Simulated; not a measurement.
# Simulated STM of Pb(111)-c(4x2)-Ce surface alloy

Aim: Tersoff-Hamann images and vacuum spectra of Pb(111)-c(4x2)-Ce surface alloy.

Method: plane-wave DFT, LDA, built-in PAW, in the first sound run; inputs show where later runs differ.

### 1. The structure

The cell holds 16 atoms: 15 Pb and 1 Ce. Cell: a = 7.000 Å, b = 6.062 Å, c = 26.802 Å, α = 90.0°, β = 90.0°, γ = 90.0°. Vacuum lies along c.

### 2. Relaxing the slab

The structure is relaxed first, because levels and dipoles at a surface follow the positions of the outer atoms.

Contents of input.yaml:

```yaml
crystal:
  lattice:
    - [7.0003571337, 0.0, 0.0]
    - [0.0, 6.0624871134, 0.0]
    - [0.0, 0.0, 26.8016514975]
  atoms:
    - { symbol: Pb, position: [0.0, 0.0, 0.3171446357] }
    - { symbol: Pb, position: [0.25, 0.5, 0.3171446357] }
    - { symbol: Pb, position: [0.5, 0.0, 0.3171446357] }
    - { symbol: Pb, position: [0.75, 0.5, 0.3171446357] }
    - { symbol: Pb, position: [0.0, 0.66666667, 0.4237755212] }
    - { symbol: Pb, position: [0.25, 0.16666667, 0.4237755212] }
    - { symbol: Pb, position: [0.5, 0.66666667, 0.4237755212] }
    - { symbol: Pb, position: [0.75, 0.16666667, 0.4237755212] }
    - { symbol: Pb, position: [0.0, 0.33333333, 0.5304064067] }
    - { symbol: Pb, position: [0.25, 0.83333333, 0.5304064067] }
    - { symbol: Pb, position: [0.5, 0.33333333, 0.5304064067] }
    - { symbol: Pb, position: [0.75, 0.83333333, 0.5304064067] }
    - { symbol: Pb, position: [0.0, 0.0, 0.6370372922] }
    - { symbol: Pb, position: [0.25, 0.5, 0.6370372922] }
    - { symbol: Pb, position: [0.5, 0.0, 0.6370372922] }
    - { symbol: Ce, position: [0.75, 0.5, 0.6828553643] }
kpoints:
  mp_grid: { grid: [4, 5, 1] }
hamiltonian:
  xc: lda
scf:
  occupations: { method: fermi_dirac, width: 0.1 }
  convergence: { dr2_threshold: 1.0e-08 }
efield:
  axis: 3
  dipole_correction: true
  ramp_position: 0.97
  ramp_width: 0.06
relax:
  f_tol: 0.015
  max_steps: 90
  constraints: [{ sites: [0, 1, 2, 3, 4, 5, 6, 7] }]
output:
  write_potential: true
  write_density: true
  volumetric_format: npy
```

The run is started by

```sh
> dft run input.yaml --threads 4 --pin off --max-ram 6144MiB --backend cpu --events-out ev --progress --plain --runs-dir out
```

Then come: band densities for the images; the same run with other settings. Settings of the main run: cutoff 420 eV, 10×10×1 k-mesh, Fermi-Dirac occupations, smearing width 0.05 eV, surface Pb(111)-c(4x2)-Ce surface alloy, biases (-0.2, -0.7, -1.5, 0.2, 0.7, 1.5) V, heights (2.5, 4) Å, PAW set soft 2.

**Question.** What will these runs give for the filled states, sample bias -0.7 V, setpoint the mean density at 4 Å?

The bright spots lie over Pb or, by bias and height, over a site between the upper atoms in the filled states and over Ce or, by bias and height, over a site between the upper atoms in the empty states, with corrugations from 0.33 to 1.0 Å. Atoms moved by up to 1.6 Å in the relaxation, so the end structure is to be read from its coordinates and not from the name. Between 3 and 5 Å the density falls as exp(−2κz) with κ from 0.86 to 1.13 Å⁻¹, so the current drops by a factor of 5.6 to 9.6 per ångström.

| Item | Value |
| --- | --- |
| work function | 3.72 eV |
| filled states, sample bias -0.2 V, setpoint the mean density at 4 Å | corrugation 0.39 Å, highest 1.8 Å off the nearest upper atom (Pb) |
| filled states, sample bias -0.7 V, setpoint the mean density at 2.5 Å | corrugation 0.57 Å, highest over Pb |
| filled states, sample bias -0.7 V, setpoint the mean density at 4 Å | corrugation 0.33 Å, highest over Pb |
| filled states, sample bias -1.5 V, setpoint the mean density at 2.5 Å | corrugation 0.71 Å, highest over Pb |
| filled states, sample bias -1.5 V, setpoint the mean density at 4 Å | corrugation 0.39 Å, highest over Pb |
| empty states, sample bias +0.2 V, setpoint the mean density at 2.5 Å | corrugation 0.72 Å, highest over Ce |
| empty states, sample bias +0.7 V, setpoint the mean density at 2.5 Å | corrugation 1.0 Å, highest over Ce |
| empty states, sample bias +1.5 V, setpoint the mean density at 2.5 Å | corrugation 0.99 Å, highest over Ce |
| empty states, sample bias +1.5 V, setpoint the mean density at 4 Å | corrugation 0.58 Å, highest over Ce |

The Tersoff-Hamann model takes an s-wave tip and leaves out forces between tip and sample. Images nearer than 3 Å are at the edge of what it can describe. The in-plane cell was held at the value typed in, not relaxed. The main runs have no spin polarisation; a magnetic state could lie lower and would change these results. Spin-orbit coupling is left out, which matters for the bands of elements this heavy.

Measured cost of this study's runs, whether or not they are used above (LDA, CePb15, 16 atoms), all on 4 threads of AMD EPYC 7B13 (Zen 3), shared host:

| run | charge | k-mesh | cutoff | wall time |
| --- | --- | --- | --- | --- |
| relaxation of atoms | 0 | 4×5×1 | 420 eV | 8 min |
| SCF and DOS | 0 | 10×10×1 | 420 eV | 5.6 min |
| SCF (altered settings) | 0 | 2×3×1 | 420 eV | 26 s |
| SCF (ended with an error) | +1 | 7×7×1 | – | 0.03 s |

[Logs are printed without paths, hosts, clocks, repeated set-up lines and the standing remarks that a program may print on its own settings, such as how far it seeks lower states.]

[Hosts, paths, dates, database ids (printed as entryN), source tags and the programs' standing remarks are cut or masked in the printed files.]
